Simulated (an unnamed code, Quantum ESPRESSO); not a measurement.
# Gate doping of 1T-SrClI, 1 layer, part 2 of 8

How rigid are the bands of 1T-SrClI, 1 layer under field-effect doping?

Quantum ESPRESSO 7.5; plane-wave DFT, PBE, GBRV ultrasoft pseudopotentials; geometry by the unnamed code with PAW datasets.

So far: Starting point; Geometry from the unnamed code.

### 3. Self-consistent run: neutral sheet, no gate

The neutral sheet is the reference for densities and bands.

Level of this step: plane-wave DFT, PBE, GBRV ultrasoft pseudopotentials (Quantum ESPRESSO 7.5).

The input, g0.in:

```
&control
  prefix = 'g0'
  outdir = './out'
  pseudo_dir = './pseudo'
  calculation = 'scf'
  tprnfor = .true.
  tefield = .true.
  dipfield = .true.
/
&system
  ibrav = 0
  nat = 3
  ntyp = 3
  ecutwfc = 40
  ecutrho = 200
  occupations = 'smearing'
  smearing = 'fd'
  degauss = 0.004
  edir = 3
  emaxpos = 0.214055
  eopreg = 0.01
  eamp = 0.0
  nbnd = 18
/
&electrons
  conv_thr = 1e-07
  mixing_beta = 0.4
  electron_maxstep = 120
  mixing_mode = 'local-TF'
/
ATOMIC_SPECIES
  I   126.9045  i_pbe_v1.uspp.F.UPF
  Sr  87.6200  sr_pbe_v1.uspp.F.UPF
  Cl  35.4500  cl_pbe_v1.4.uspp.F.UPF
CELL_PARAMETERS angstrom
  4.61055372441947 -0.00000000000000 0.00000000000000
  -2.30527686220973 3.99285665086021 0.00000000000000
  0.00000000000000 0.00000000000000 25.65747810350000
ATOMIC_POSITIONS crystal
  I   0.666666666667 0.333333333333 0.437412918899
  Sr  0.000000000000 0.000000000000 0.512189581637
  Cl  0.333333333333 0.666666666667 0.562531502064
K_POINTS automatic
  12 12 1 0 0 0
```

Run with:

```sh
OMP_NUM_THREADS=1 mpirun -n 4 pw.x -nk 4 -in g0.in > g0.out
```

The log of the run:

```text
Program PWSCF v.7.5 starts
[citation notice left out]

     Parallel version (MPI & OpenMP), running on       4 processor cores
     Number of MPI processes:                 4
     Threads/MPI process:                     1

     MPI processes distributed on     1 nodes
[...]
Current dimensions of program PWSCF are:
     Max number of different atomic species (ntypx) = 10
     Max number of k-points (npk) =  40000
     Max angular momentum in pseudopotentials (lmaxx) =  4
     Presently no symmetry can be used with electric field

     K-points division:     npool     =       4
     Subspace diagonalization in iterative solution of the eigenvalue problem:
     a serial algorithm will be used

     G-vector sticks info
     --------------------
     sticks:   dense  smooth     PW     G-vecs:    dense   smooth      PW
     Sum        1039     847    253               152229   109089   18733

     Using Slab Decomposition

     bravais-lattice index     =            0
     lattice parameter (alat)  =       8.7127  a.u.
     unit-cell volume          =    3187.4793 (a.u.)^3
     number of atoms/cell      =            3
     number of atomic types    =            3
     number of electrons       =        24.00
     number of Kohn-Sham states=           18
     kinetic-energy cutoff     =      40.0000  Ry
     charge density cutoff     =     200.0000  Ry
     scf convergence threshold =      1.0E-07
     mixing beta               =       0.4000
     number of iterations used =            8  local-TF  mixing
     Exchange-correlation=  SLA  PW   PBX  PBC
                           (   1   4   3   4   0   0   0)

     celldm(1)=   8.712684  celldm(2)=   0.000000  celldm(3)=   0.000000
     celldm(4)=   0.000000  celldm(5)=   0.000000  celldm(6)=   0.000000

     crystal axes: (cart. coord. in units of alat)
               a(1) = (   1.000000  -0.000000   0.000000 )
               a(2) = (  -0.500000   0.866025   0.000000 )
               a(3) = (   0.000000   0.000000   5.564945 )

     reciprocal axes: (cart. coord. in units 2 pi/alat)
               b(1) = (  1.000000  0.577350 -0.000000 )
               b(2) = (  0.000000  1.154701 -0.000000 )
               b(3) = ( -0.000000 -0.000000  0.179696 )

     PseudoPot. # 1 for I  read from file:
     ./pseudo/i_pbe_v1.uspp.F.UPF
     Pseudo is Ultrasoft + core correction, Zval =  7.0
     Generated by new atomic code, or converted to UPF format
     Using radial grid of  893 points,  6 beta functions with:
                l(1) =   0
                l(2) =   0
                l(3) =   1
                l(4) =   1
                l(5) =   2
                l(6) =   2
     Q(r) pseudized with  8 coefficients,  rinner =    1.500   1.500   1.500
                                                       1.500   1.500

     PseudoPot. # 2 for Sr read from file:
     ./pseudo/sr_pbe_v1.uspp.F.UPF
     Pseudo is Ultrasoft + core correction, Zval = 10.0
     Generated by new atomic code, or converted to UPF format
     Using radial grid of  883 points,  6 beta functions with:
                l(1) =   0
                l(2) =   0
                l(3) =   1
                l(4) =   1
                l(5) =   2
                l(6) =   2
     Q(r) pseudized with  6 coefficients,  rinner =    1.400   1.400   1.400
                                                       1.400   1.400

     PseudoPot. # 3 for Cl read from file:
     ./pseudo/cl_pbe_v1.4.uspp.F.UPF
     Pseudo is Ultrasoft + core correction, Zval =  7.0
     Generated by new atomic code, or converted to UPF format
     Using radial grid of  909 points,  6 beta functions with:
                l(1) =   0
                l(2) =   0
                l(3) =   1
                l(4) =   1
                l(5) =   2
                l(6) =   2
     Q(r) pseudized with  8 coefficients,  rinner =    1.300   1.300   1.300
                                                       1.300   1.300

     atomic species   valence    mass     pseudopotential
     I                 7.00   126.90450     I ( 1.00)
     Sr               10.00    87.62000     Sr( 1.00)
     Cl                7.00    35.45000     Cl( 1.00)

     No symmetry found

   Cartesian axes

     site n.     atom                  positions (alat units)
         1        I      tau(   1) = (   0.5000000   0.2886751   2.4341789  )
         2        Sr     tau(   2) = (   0.0000000   0.0000000   2.8503069  )
         3        Cl     tau(   3) = (  -0.0000000   0.5773503   3.1304569  )

     number of k points=    74  Fermi-Dirac smearing, width (Ry)=  0.0040
                       cart. coord. in units 2pi/alat
        k(    1) = (   0.0000000   0.0000000   0.0000000), wk =   0.0138889
        k(    2) = (   0.0000000   0.0962250   0.0000000), wk =   0.0277778
        k(    3) = (   0.0000000   0.1924501   0.0000000), wk =   0.0277778
        k(    4) = (   0.0000000   0.2886751   0.0000000), wk =   0.0277778
        k(    5) = (   0.0000000   0.3849002   0.0000000), wk =   0.0277778
        k(    6) = (   0.0000000   0.4811252   0.0000000), wk =   0.0277778
        k(    7) = (   0.0000000  -0.5773503   0.0000000), wk =   0.0138889
        k(    8) = (   0.0833333   0.0481125   0.0000000), wk =   0.0277778
        k(    9) = (   0.0833333   0.1443376   0.0000000), wk =   0.0277778
        k(   10) = (   0.0833333   0.2405626   0.0000000), wk =   0.0277778
[...]
k(   74) = (  -0.5000000  -0.8660254   0.0000000), wk =   0.0138889

     Dense  grid:   152229 G-vectors     FFT dimensions: (  40,  40, 225)

     Smooth grid:   109089 G-vectors     FFT dimensions: (  36,  36, 200)

     Check: negative core charge=   -0.000001

     Initial potential from superposition of free atoms

     starting charge      23.9662, renormalised to      24.0000

     negative rho (up, down):  7.837E-02 0.000E+00

     Adding external electric field

     Computed dipole along edir(3) :
        Dipole                0.0113 Ry au,          0.0288 Debye
        Dipole field          0.0000 Ry au,

        Potential amp.       -0.0043 Ry
        Total length         48.0008 bohr

     Starting wfcs are   21 randomized atomic wfcs

     Self-consistent Calculation

     iteration #  1     ecut=    40.00 Ry     beta= 0.40
     Davidson diagonalization with overlap
[...]
total energy              =    -169.54565210 Ry
     estimated scf accuracy    <       0.00042689 Ry

     iteration #  8     ecut=    40.00 Ry     beta= 0.40
[...]
negative rho (up, down):  7.961E-02 0.000E+00

[...]
Dipole                0.0561 Ry au,          0.1427 Debye
[...]
total energy              =    -169.54567305 Ry
     estimated scf accuracy    <       0.00022795 Ry

     iteration #  9     ecut=    40.00 Ry     beta= 0.40
[...]
negative rho (up, down):  8.083E-02 0.000E+00

[...]
Dipole                0.0926 Ry au,          0.2354 Debye
[...]
total energy              =    -169.54563752 Ry
     estimated scf accuracy    <       0.00013854 Ry

     iteration # 10     ecut=    40.00 Ry     beta= 0.40
[...]
negative rho (up, down):  8.073E-02 0.000E+00

[...]
Dipole                0.1013 Ry au,          0.2574 Debye
[...]
total energy              =    -169.54566656 Ry
     estimated scf accuracy    <       0.00012323 Ry

     iteration # 11     ecut=    40.00 Ry     beta= 0.40
[...]
negative rho (up, down):  8.008E-02 0.000E+00

[...]
Dipole                0.1289 Ry au,          0.3278 Debye
[...]
total energy              =    -169.54564702 Ry
     estimated scf accuracy    <       0.00008212 Ry

     iteration # 12     ecut=    40.00 Ry     beta= 0.40
[...]
negative rho (up, down):  8.074E-02 0.000E+00

[...]
Dipole                0.1305 Ry au,          0.3318 Debye
[...]
total energy              =    -169.54566190 Ry
     estimated scf accuracy    <       0.00001956 Ry

     iteration # 13     ecut=    40.00 Ry     beta= 0.40
[...]
negative rho (up, down):  8.057E-02 0.000E+00

[...]
Dipole                0.1336 Ry au,          0.3395 Debye
[...]
total energy              =    -169.54566147 Ry
     estimated scf accuracy    <       0.00001124 Ry

     iteration # 14     ecut=    40.00 Ry     beta= 0.40
[...]
negative rho (up, down):  8.029E-02 0.000E+00

[...]
Dipole                0.1372 Ry au,          0.3487 Debye
[...]
total energy              =    -169.54566328 Ry
     estimated scf accuracy    <       0.00000261 Ry

     iteration # 15     ecut=    40.00 Ry     beta= 0.40
[...]
negative rho (up, down):  8.016E-02 0.000E+00

[...]
Dipole                0.1386 Ry au,          0.3522 Debye
[...]
total energy              =    -169.54566319 Ry
     estimated scf accuracy    <       0.00000132 Ry

     iteration # 16     ecut=    40.00 Ry     beta= 0.40
[...]
negative rho (up, down):  8.008E-02 0.000E+00

[...]
Dipole                0.1397 Ry au,          0.3552 Debye
[...]
total energy              =    -169.54566339 Ry
     estimated scf accuracy    <       0.00000031 Ry

     iteration # 17     ecut=    40.00 Ry     beta= 0.40
[...]
negative rho (up, down):  8.012E-02 0.000E+00

[...]
Dipole                0.1394 Ry au,          0.3544 Debye
[...]
total energy              =    -169.54566339 Ry
     estimated scf accuracy    <       0.00000015 Ry

     iteration # 18     ecut=    40.00 Ry     beta= 0.40
[...]
negative rho (up, down):  8.009E-02 0.000E+00

[...]
Dipole                0.1389 Ry au,          0.3530 Debye
[...]
End of self-consistent calculation

          k = 0.0000 0.0000 0.0000 ( 13591 PWs)   bands (ev):

   -38.0298 -20.1605 -20.0066 -20.0066 -17.8932 -14.7602  -6.4907  -6.4007
    -6.4007  -4.8377  -4.2310  -4.2310   0.1336   1.1064   1.1064   1.2275
     1.5905   1.6365

          k = 0.0000 0.0962 0.0000 ( 13593 PWs)   bands (ev):

   -38.0295 -20.1575 -20.0211 -20.0082 -17.8817 -14.7520  -6.4910  -6.4107
    -6.3956  -4.8191  -4.3441  -4.2574   0.2614   0.9723   1.1850   1.3790
     1.6193   1.6944

          k = 0.0000 0.1925 0.0000 ( 13613 PWs)   bands (ev):

   -38.0286 -20.1526 -20.0561 -20.0128 -17.8523 -14.7288  -6.5400  -6.3839
    -6.3820  -4.8090  -4.5867  -4.3262   0.5110   0.8626   1.4017   1.5763
     1.7177   1.8887

          k = 0.0000 0.2887 0.0000 ( 13613 PWs)   bands (ev):

   -38.0275 -20.1638 -20.0829 -20.0190 -17.8166 -14.6945  -6.6266  -6.3649
    -6.3230  -4.9798  -4.6895  -4.4131   0.5317   1.0347   1.6784   1.7094
     2.0337   2.2188

          k = 0.0000 0.3849 0.0000 ( 13641 PWs)   bands (ev):

   -38.0264 -20.2004 -20.0812 -20.0251 -17.7857 -14.6573  -6.7181  -6.3493
    -6.2639  -5.1874  -4.7132  -4.4928   0.4151   1.3865   1.8265   2.0513
     2.2787   2.9235

          k = 0.0000 0.4811 0.0000 ( 13628 PWs)   bands (ev):

   -38.0256 -20.2331 -20.0723 -20.0296 -17.7658 -14.6281  -6.7930  -6.3390
    -6.2217  -5.3074  -4.7375  -4.5471   0.3234   1.6921   2.0600   2.3338
     2.3622   2.9917

[...]
the Fermi energy is    -1.5369 ev

!    total energy              =    -169.54566341 Ry
     estimated scf accuracy    <       0.00000001 Ry
     smearing contrib. (-TS)   =      -0.00000000 Ry
     internal energy E=F+TS    =    -169.54566341 Ry

     The total energy is F=E-TS. E is the sum of the following terms:
     one-electron contribution =    -621.44945506 Ry
     hartree contribution      =     312.09301510 Ry
     xc contribution           =     -76.18431540 Ry
     ewald contribution        =     215.99501593 Ry
     electric field correction =       0.00007602 Ry

     convergence has been achieved in  18 iterations

     negative rho (up, down):  8.009E-02 0.000E+00

     Forces acting on atoms (cartesian axes, Ry/au):

     atom    1 type  1   force =    -0.00000001   -0.00000002   -0.00005085
     atom    2 type  2   force =    -0.00000006   -0.00000012   -0.00013094
     atom    3 type  3   force =     0.00000007    0.00000014    0.00018179

     Total force =     0.000230     Total SCF correction =     0.000175
     SCF correction compared to forces is large: reduce conv_thr to get better values

[...]
=------------------------------------------------------------------------------=
   JOB DONE.
=------------------------------------------------------------------------------=
[key lines of the parts left out:]
Dipole field          0.0005 Ry au,
```

This step gave:

* free energy: -2306.7863 eV
* Fermi energy: -1.537 eV
* dipole along the normal: 0.07349 e·Å
* valence top, on the run's zero: -4.231 eV
* conduction bottom, on the run's zero: 0.1336 eV
* gap by band count: 4.365 eV

The run needed 18 iterations to bring the estimated error under 1e-07 Ry.

### 4. Density by pp.x

The density shows how far the electrons spill into the vacuum.

The input, g0.rho.in:

```
&inputpp
  prefix = 'g0'
  outdir = './out'
  filplot = 'g0.rho.dat'
  plot_num = 0
/
```

Run with:

```sh
OMP_NUM_THREADS=1 mpirun -n 4 pp.x -in g0.rho.in > g0.rho.out
```

The log of the run:

```text
[banner, memory and clock lines left out]
Program POST-PROC v.7.5 starts

          URL

     ./out/g0.save/

     IMPORTANT: XC functional enforced from input :
     Exchange-correlation= PBE
                           (   1   4   3   4   0   0   0)
     Any further DFT definition will be discarded
     Please, verify this is what you really want

     Check: negative core charge=   -0.000001

     negative rho (up, down):  8.009E-02 0.000E+00

     Adding external electric field

     Computed dipole along edir(3) :
        Dipole                0.1389 Ry au,          0.3530 Debye
        Dipole field          0.0005 Ry au,

        Potential amp.       -0.0526 Ry
        Total length         48.0008 bohr

     Calling punch_plot, plot_num =   0
     Writing data to file  g0.rho.dat
     Message from routine chdens:
     namelist plot not found or invalid, exiting
```

This step gave:

| Property | Result |
| --- | --- |
| electrons by integration | 24.00 e |

Mean over planes. Table of valence density, planar mean by z:

```csv
z (Å),"valence density, planar mean (e/Å³)"
7.5,3.2e-5
8.0,1.4e-4
8.5,6.5e-4
9.0,0.00291
9.5,0.0131
10.0,0.0541
10.5,0.148
11.0,0.187
11.5,0.193
12.0,0.184
12.5,0.245
13.0,0.348
13.5,0.389
14.0,0.321
14.5,0.268
15.0,0.188
15.5,0.0479
16.0,0.00954
16.5,0.00190
17.0,3.8e-4
17.5,8.0e-5
18.0,1.7e-5
```

Valence density in the ca plane at fractional y = 0.000, with atoms of Sr within 0.2 Å of it. It is the smooth field of the valence electrons, not physical close to the nuclei.

Ten steps, logarithmic in the rise over the least value, from '0' (-0.3 e/Å³) to '9' (2.5 e/Å³), each cell a mean:
```
55555555555555555555567999975555555555555555
55555555555555555555556899865555555555555555
55555555555555555555555677655555555555555555
55555555555555555555555555555555555555555555
55555555555555555566665555555555555555555555
55555555555555555566665555556555555555555555
55555555555555555566665555555555555555555555
55555555555555555556655555555555555555555555
55555555555555555555555566555555555555555555
55555555555555555555556788765555555555555555
55555555555555555555557999975555555555555555
55555555555555555555568904986555555555555555
```
Columns run along c (16.0 Å, from fractional 0.16 to 0.79 of the cell), rows up along a (4.6 Å). Atoms in or near the plane, at fractional coordinates: Sr at (0.51, 0.00).

### 5. Potential by pp.x

The neutral sheet's potential is written as the reference.

The input, g0.pot.in:

```
&inputpp
  prefix = 'g0'
  outdir = './out'
  filplot = 'g0.pot.dat'
  plot_num = 11
/
```

Run with:

```sh
OMP_NUM_THREADS=1 mpirun -n 4 pp.x -in g0.pot.in > g0.pot.out
```

[end of part 2 of 8]

[Logs are printed without paths, hosts, clocks, repeated set-up lines and the standing remarks that a program may print on its own settings, such as how far it seeks lower states.]

[Hosts, paths, dates, database ids (printed as entryN), source tags and the programs' standing remarks are cut or masked in the printed files.]

[Maps of the electrostatic potential energy from the unnamed code leave out the sawtooth potential of an applied field or a dipole correction, so their vacuum need not be flat; planar profiles and work functions include it.]
